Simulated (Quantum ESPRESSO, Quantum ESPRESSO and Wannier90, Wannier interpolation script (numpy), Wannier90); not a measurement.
**Hall response of films of growing thickness, starting from Pt**

Aim: see how the sheet conductances change as layers are added, starting from Pt.

Calculated with Quantum ESPRESSO and Wannier90; PBE, plane waves, spinors with spin–orbit coupling; Wannier interpolation.

Most raw output is cut from this account.

## 1. Set-up

The cell holds 1 atom: 1 Pt. Its edges and angles: a = 2.774 Å, b = 2.774 Å, c = 12.000 Å, α = 90.0°, β = 90.0°, γ = 120.0°. free film on the lattice of the heavy metal, layer spacings from the volumes of the elements, unrelaxed, 12 A of vacuum. Vacuum lies along c.

 

## 2. Self-consistent run, Quantum ESPRESSO

Without spin–orbit coupling the spin Hall conductivity of a non-magnetic crystal vanishes, so the run uses two-component states. It also sets the energy scale for the windows of the Wannier step.

File scf.in:

```
&control
  calculation = 'scf', prefix = 'w', outdir = './tmp', pseudo_dir = './pseudo'
/
&system
  ibrav = 0, nat = 1, ntyp = 1
  ecutwfc = 63
  occupations = 'smearing', smearing = 'fd', degauss = 0.003675
  nbnd = 29
  noncolin = .true., lspinorb = .true.
/
&electrons
  conv_thr = 1e-09, mixing_beta = 0.4, mixing_mode = 'plain', electron_maxstep = 100
/
CELL_PARAMETERS angstrom
 2.77436746 0.00000000 0.00000000
 -1.38718373 2.40267270 0.00000000
 0.00000000 0.00000000 12.00000000
ATOMIC_SPECIES
 Pt 1.0 Pt.upf
ATOMIC_POSITIONS crystal
 Pt 0.00000000 0.00000000 0.50000000
K_POINTS automatic
 7 7 1 0 0 0
```

On the command line:

```
OMP_NUM_THREADS=1 mpirun -n 8 pw.x -nk 8 -in scf.in > scf.out
```

It took 6.8 s on 8 MPI ranks of Arm Neoverse V1, shared host; 54 s of CPU time.

This step gave:

| Item | Value |
| --- | --- |
| Fermi energy | -0.8443 eV |

The run, held to time reversal, converged; its Fermi energy lies at -0.84 eV on this program's zero.

## 3. States on the Wannier mesh

This interface needs every point of a uniform mesh, without symmetry, and many empty states for the outer window.

File nscf.in:

```
&control
  calculation = 'nscf', prefix = 'w', outdir = './tmp', pseudo_dir = './pseudo', verbosity = 'low'
/
&system
  ibrav = 0, nat = 1, ntyp = 1
  ecutwfc = 63
  occupations = 'smearing', smearing = 'fd', degauss = 0.003675
  nbnd = 89
  noncolin = .true., lspinorb = .true.
  nosym = .true., noinv = .true.
/
&electrons
  conv_thr = 1e-09, mixing_beta = 0.4, mixing_mode = 'plain', electron_maxstep = 100, diago_full_acc = .true.
/
CELL_PARAMETERS angstrom
 2.77436746 0.00000000 0.00000000
 -1.38718373 2.40267270 0.00000000
 0.00000000 0.00000000 12.00000000
ATOMIC_SPECIES
 Pt 1.0 Pt.upf
ATOMIC_POSITIONS crystal
 Pt 0.00000000 0.00000000 0.50000000
K_POINTS crystal
25
 0.0000000000 0.0000000000 0.0000000000 0.04000000
 0.0000000000 0.2000000000 0.0000000000 0.04000000
 0.0000000000 0.4000000000 0.0000000000 0.04000000
 ... (the rest of the uniform mesh)
```

On the command line:

```
OMP_NUM_THREADS=1 mpirun -n 8 pw.x -nk 8 -in nscf.in > nscf.out
```

Elapsed: 81 s, on 8 MPI ranks; 11 min of CPU time.

## 4. Overlaps, projections and spin matrices

Overlaps between neighbouring points give spreads and the position operator; the spin matrices serve the spin current.

File pw2wan.in:

```
&inputpp
  outdir = './tmp', prefix = 'w', seedname = 'w'
  write_mmn = .true., write_amn = .true., write_spn = .true., spn_formatted = .true.
/
```

On the command line:

```
OMP_NUM_THREADS=1 mpirun -n 8 pw2wannier90.x -in pw2wan.in > pw2wannier90.out
```

Wall time 11 s (8 MPI ranks); 87 s of CPU time.

## 5. Wannier90

The subspace is chosen for smoothness across the zone with the frozen states kept; with no localisation steps the functions are the projections of the trial orbitals on that subspace.

File w.win:

```
num_wann = 18
num_bands = 81
exclude_bands = 1-8
dis_win_max = 33.68
dis_froz_max = 1.16
dis_num_iter = 100
dis_conv_tol = 1e-7
dis_mix_ratio = 0.8
num_iter = 0
conv_tol = 1e-6
conv_window = 4
num_print_cycles = 50
guiding_centres = true
spinors = true
spn_formatted = true
write_u_matrices = true
begin projections
f=0.000000,0.000000,0.500000:s;p;d
end projections
begin unit_cell_cart
ang
 2.77436746 0.00000000 0.00000000
 -1.38718373 2.40267270 0.00000000
 0.00000000 0.00000000 12.00000000
end unit_cell_cart
begin atoms_frac
Pt 0.00000000 0.00000000 0.50000000
end atoms_frac
mp_grid = 5 5 1
begin kpoints
 0.0000000000 0.0000000000 0.0000000000
 0.0000000000 0.2000000000 0.0000000000
 0.0000000000 0.4000000000 0.0000000000
 ... (the rest of the uniform mesh)
end kpoints
```

On the command line:

```
OMP_NUM_THREADS=1 mpirun -n 8 wannier90.x w > wannier90.out
```

Wannier90's subspace iteration was stopped at its cap, which is common practice; the check of the interpolation is the first test of the model.

Numbers from this step:

- gauge-invariant spread: 15.07 Å²
- diagonal spread: 0.001256 Å²
- off-diagonal spread: 10.30 Å²
- total spread: 25.37 Å²

Interpolated by postw90 (geninterp) along a path through the zone, the model misses the run's bands near the Fermi energy by 6.2 meV r.m.s. (31 meV at most).

## 6. Interpolation on dense meshes

The spin Berry curvature peaks sharply where spin–orbit coupling splits states near the Fermi energy, so the sum is repeated on finer meshes, and a temperature smooths the occupation step.

A script takes Wannier90's subspace and gauge as they are, with no iterations of its own, and reads the exact spin matrices. Pairs of states closer than 0.02 eV are damped in the spin and orbital sums (the key broadening serves the optics alone). Meshes are rounded to multiples of the Wannier mesh, and the results are averaged over the point group, which imposes its zeros and equalities. The key l_leaves_out drops the listed p shells from the orbital operator. The cell holds 12.0 Å along the normal, vacuum included. Logs give S/cm of that cell; tables and results give the sheet's conductance, and components with a current or field along the normal have no meaning.

File berry.in:

```
seed = w
model = wannier90
reduce_mesh = true
fermi_energy = -0.84429
temperature = 300
threads = 8
electrons = 10
meshes = 70 70 1  145 145 1  220 220 1
outer_window = -7.56 33.68
frozen_window = -7.56 1.16
l_leaves_out = 2  # p shells of the metals
broadening = 0.2
```

On the command line:

```
python berry.py berry.in
```

It took 2.6 s on 8 threads; peak memory 0.16 GiB; 11 s of CPU time.

Counting electrons on the dense mesh moves the Fermi energy by +41 meV from the typed one; the mesh and smearing of the self-consistent run and the miss of the model all enter. All sums of the script use the moved value.

The model follows the run's bands within 1.5 eV of the Fermi energy to 6.2 meV r.m.s. and 31 meV at worst, inside the 50 and 400 meV that were set as limits.

On the meshes from coarse to fine the spin Hall component z:xy at 300 K reads 2.551, 2.551 and 2.551 (hbar/e) e²/h. The last step changes it by under 1 %, so at the Fermi energy the sum has settled for this model.

T = 300 K, mesh [220, 220, 1]. The spin Hall conductivity, z:xy by shift of the Fermi energy, zero at the neutral filling:

| shift of the Fermi energy (eV) | spin Hall conductivity, z:xy ((hbar/e) e²/h) |
| --- | --- |
| -1.50 | -0.169 |
| -1.35 | -0.002 |
| -1.20 | 0.16 |
| -1.05 | -0.024 |
| -0.95 | 0.324 |
| -0.80 | 1.19 |
| -0.65 | 1.95 |
| -0.50 | 2.89 |
| -0.35 | 3.77 |
| -0.20 | 3.62 |
| -0.05 | 2.85 |
| 0.00 | 2.55 |
| 0.05 | 2.29 |
| 0.20 | 1.71 |
| 0.35 | 1.38 |
| 0.50 | 1.44 |
| 0.65 | 1.62 |
| 0.80 | 1.71 |
| 0.95 | 1.61 |
| 1.05 | 1.49 |
| 1.20 | 1.23 |
| 1.35 | 0.992 |
| 1.50 | 0.809 |

## 7. SCF on spinors, Quantum ESPRESSO

The next member (2 layers of Pt) is run with the same steps, on meshes that follow the cell.

File scf.in:

```
&control
  calculation = 'scf', prefix = 'w', outdir = './tmp', pseudo_dir = './pseudo'
/
&system
  ibrav = 0, nat = 2, ntyp = 1
  ecutwfc = 63
  occupations = 'smearing', smearing = 'fd', degauss = 0.003675
  nbnd = 55
  noncolin = .true., lspinorb = .true.
/
&electrons
  conv_thr = 1e-09, mixing_beta = 0.4, mixing_mode = 'plain', electron_maxstep = 100
/
CELL_PARAMETERS angstrom
 2.77436746 0.00000000 0.00000000
 -1.38718373 2.40267270 0.00000000
 0.00000000 0.00000000 14.26500000
ATOMIC_SPECIES
 Pt 1.0 Pt.upf
ATOMIC_POSITIONS crystal
 Pt 0.00000000 0.00000000 0.42060072
 Pt 0.33333333 0.66666667 0.57939928
K_POINTS automatic
 7 7 1 0 0 0
```

On the command line:

```
OMP_NUM_THREADS=1 mpirun -n 8 pw.x -nk 8 -in scf.in > scf.out
```

The job ended after 21 s (8 MPI ranks; 2.8 min of CPU time).

Numbers from this step:

```yaml
fermi_energy: 3.674 eV
```

The run, held to time reversal, converged; its Fermi energy lies at 3.67 eV on this program's zero.

## 8. Wannier90

Wannier90 is run for this member, with no localisation steps.

Edit w.win of step 5 so:

```diff
@@ -1,6 +1,6 @@
-num_wann = 18
-num_bands = 81
-exclude_bands = 1-8
-dis_win_max = 33.68
-dis_froz_max = 1.16
+num_wann = 36
+num_bands = 160
+exclude_bands = 1-16
+dis_win_max = 46.26
+dis_froz_max = 5.67
 dis_num_iter = 100
@@ -17,3 +17,4 @@
 begin projections
-f=0.000000,0.000000,0.500000:s;p;d
+f=0.000000,0.000000,0.420601:s;p;d
+f=0.333333,0.666667,0.579399:s;p;d
 end projections
@@ -23,6 +24,7 @@
  -1.38718373 2.40267270 0.00000000
- 0.00000000 0.00000000 12.00000000
+ 0.00000000 0.00000000 14.26500000
 end unit_cell_cart
 begin atoms_frac
-Pt 0.00000000 0.00000000 0.50000000
+Pt 0.00000000 0.00000000 0.42060072
+Pt 0.33333333 0.66666667 0.57939928
 end atoms_frac
```

On the command line:

```
OMP_NUM_THREADS=1 mpirun -n 8 wannier90.x w > wannier90.out
```

Wannier90's subspace iteration was stopped at its cap, which is common practice; the check of the interpolation is the first test of the model.

Read from the output:

```yaml
gauge_invariant_spread: 27.81 Å²
diagonal_spread: 0.01493 Å²
off_diagonal_spread: 19.31 Å²
total_spread: 47.14 Å²
```

Interpolated by postw90 (geninterp) along a path through the zone, the model misses the run's bands near the Fermi energy by 28 meV r.m.s. (188 meV at most).

## 9. Interpolation on dense meshes

The same sums are made on Wannier90's model.

File berry.in:

```
seed = w
model = wannier90
reduce_mesh = true
fermi_energy = 3.67438
temperature = 300
threads = 8
electrons = 20
meshes = 70 70 1  145 145 1  220 220 1
outer_window = -5.11 46.26
frozen_window = -5.11 5.67
l_leaves_out = 2 5  # p shells of the metals
broadening = 0.2
```

On the command line:

```
python berry.py berry.in
```

It took 8.8 s on 8 threads; peak memory 0.43 GiB.

The model follows the run's bands within 1.5 eV of the Fermi energy to 28 meV r.m.s. and 188 meV at worst, inside the 50 and 400 meV that were set as limits.

On the meshes from coarse to fine the spin Hall component z:xy at 300 K reads 2.914, 2.924 and 2.926 (hbar/e) e²/h. The last step changes it by under 1 %, so at the Fermi energy the sum has settled for this model.

## 10. The other members

The remaining members follow the same steps, on meshes that follow the cell. Their meshes and the values on the three meshes of the zone sum are listed; a run whose values don't stand shows the reason.

| run | SCF mesh | Wannier mesh | finest sum | spin Hall value on the three meshes |
| --- | --- | --- | --- | --- |
| 3 layers of Pt | 7×7×1 | 5×5×1 | 220×220×1 | 4.682, 4.721, 4.725 |
| 4 layers of Pt | 7×7×1 | 5×5×1 | 165×165×1 | 5.412, 5.513, 5.507 |
| 5 layers of Pt | 7×7×1 | 5×5×1 | 130×130×1 | 7.106, 6.694, 6.782 |

## 11. Side by side

| run | spin Hall conductance ((hbar/e) e²/h) | miss along the path near the Fermi energy, r.m.s. (eV) |
| --- | --- | --- |
| 1 layer of Pt | 2.55 | 0.0062 |
| 2 layers of Pt | 2.93 | 0.0277 |
| 3 layers of Pt | 4.72 | 0.0382 |
| 4 layers of Pt | 5.51 | 0.0274 |
| 5 layers of Pt | 6.78 | 0.0404 |

The runs together. Spin Hall conductivity against shift of the Fermi energy, zero at the neutral filling; values in (hbar/e) e²/h:

| shift of the Fermi energy (eV) | 1 layer of Pt | 2 layers of Pt | 3 layers of Pt | 4 layers of Pt | 5 layers of Pt |
| --- | --- | --- | --- | --- | --- |
| -1.50 | -0.169 | 1.08 | -1.57 | 0.712 | -0.367 |
| -1.35 | -0.002 | 0.937 | -0.891 | -0.185 | -1.57 |
| -1.20 | 0.16 | 1.29 | -0.498 | -0.128 | -0.7 |
| -1.05 | -0.024 | 0.41 | -0.331 | 0.747 | -0.585 |
| -0.90 | 0.628 | 1.24 | 0.548 | 0.319 | 2.00 |
| -0.75 | 1.45 | 2.42 | 1.62 | 0.553 | 2.64 |
| -0.60 | 2.23 | 2.69 | -0.114 | 3.41 | 0.621 |
| -0.45 | 3.26 | 2.62 | 2.22 | 5.50 | 2.69 |
| -0.30 | 3.83 | 3.21 | 4.00 | 5.61 | 5.26 |
| -0.15 | 3.41 | 3.29 | 4.92 | 4.81 | 6.96 |
| 0.00 | 2.55 | 2.93 | 4.72 | 5.51 | 6.78 |
| 0.15 | 1.88 | 2.28 | 4.45 | 5.05 | 6.60 |
| 0.30 | 1.44 | 2.22 | 3.95 | 3.83 | 5.27 |
| 0.45 | 1.39 | 2.09 | 3.15 | 3.47 | 5.26 |
| 0.60 | 1.56 | 1.82 | 2.26 | 3.83 | 3.77 |
| 0.75 | 1.70 | 1.57 | 1.96 | 3.17 | 2.90 |
| 0.90 | 1.66 | 1.32 | 1.80 | 2.55 | 2.62 |
| 1.05 | 1.49 | 1.12 | 1.57 | 1.94 | 2.40 |
| 1.20 | 1.23 | 0.961 | 1.36 | 1.52 | 2.15 |
| 1.35 | 0.992 | 0.831 | 1.15 | 1.32 | 1.92 |
| 1.50 | 0.809 | 0.727 | 1.02 | 1.19 | 1.73 |

## 12. Results

```json
{
  "spin Hall conductance z:xy, 1 layer of Pt": "2.55 (hbar/e) e²/h",
  "spin Hall conductance z:xy, 2 layers of Pt": "2.93 (hbar/e) e²/h",
  "spin Hall conductance z:xy, 3 layers of Pt": "4.72 (hbar/e) e²/h",
  "spin Hall conductance z:xy, 4 layers of Pt": "5.51 (hbar/e) e²/h",
  "spin Hall conductance z:xy, 5 layers of Pt": "6.78 (hbar/e) e²/h"
}
```

Along the series the spin Hall conductance reads 2.55, 2.93, 4.72, 5.51 and 6.78 (hbar/e) e²/h ; its largest size is found for 5 layers of Pt. The cells are built from the volumes of the elements and weren't relaxed. Only the intrinsic part is computed; wherever there are carriers, scattering adds side-jump and skew parts of either sign. The atoms were not relaxed.

[Logs and program files are shortened in this print: banners, set-up blocks, solver, clock and traceback lines can be left out without a mark of their own.]

[Logs are printed without paths, hosts, clocks, repeated set-up lines and the standing remarks that a program may print on its own settings, such as how far it seeks lower states.]

[Hosts, paths, dates, database ids (printed as entryN), source tags and the programs' standing remarks are cut or masked in the printed files.]

[Where a cell is said to come from a database of computed structures, the database is the Materials Project.]

[Lattice constants of own cells that a recipe calls measured were typed without a cited source.]

[This study's Quantum ESPRESSO runs used version 7.5.]
